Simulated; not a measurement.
Planning a run of the program on MoS2 (2H monolayer). The input:

```yaml
crystal:
  lattice:
    - [3.1539843535, 0.0, 0.0]
    - [-1.5769921768, 2.7314305733, 0.0]
    - [0.0, 0.0, 29.5]
  atoms:
    - { symbol: Mo, position: [0.3333333333, 0.6666666667, 0.5] }
    - { symbol: S, position: [0.6666666667, 0.3333333333, 0.5531363812] }
    - { symbol: S, position: [0.6666666667, 0.3333333333, 0.4468636188] }
  periodic: [true, true, false]
kpoints:
  mp_grid: { grid: [9, 9, 1] }
  band_path:
    path: [[0.0, 0.0, 0.0], [0.5, 0.0, 0.0], [0.3333333333, 0.3333333333, 0.0]]
    npoints: 1
hamiltonian:
  xc: hse06
scf:
  occupations: { method: fixed }
  n_extra_bands: 5
output:
  eigenvalues: true
  write_density: true
  write_potential: true
  elf: true
  volumetric_format: npy
```

```sh
dft run input.yaml --threads 3 --pin off --max-ram 64512MiB --backend cuda --events-out ev --progress --plain --runs-dir out --devices 1 --max-vram 24GiB  # rebuilt from the run's record
```

**Question.** Estimate wall time and host memory on 1 × NVIDIA H100 80GB HBM3 (shared by 3 runs) with 3 threads of AMD EPYC 7R13 (Zen 3), shared host.

It took 22 s; on shared hardware allow 11 s to 43 s. Peak host memory was 1.6 GiB. The sizes that set the cost: 4935 plane waves a state, 12 irreducible k points and 14 SCF cycles.

Exact exchange couples every pair of k points and filled bands, so it costs far more than a semilocal run.

[Paths, hosts, dates, memory and timing lines, banners, echoed tables and standing remarks are left out of the program output.]

[Logs are printed without paths, hosts, clocks, repeated set-up lines and the standing remarks that a program may print on its own settings, such as how far it seeks lower states.]

[Runs of the session that timed out or met a known fault of the program may be left out.]

[Cells called generated may have been cut or substituted from an entry of the Crystallography Open Database or the Materials Project.]

[Hosts, paths, dates, database ids (printed as entryN), source tags and the programs' standing remarks are cut or masked in the printed files.]
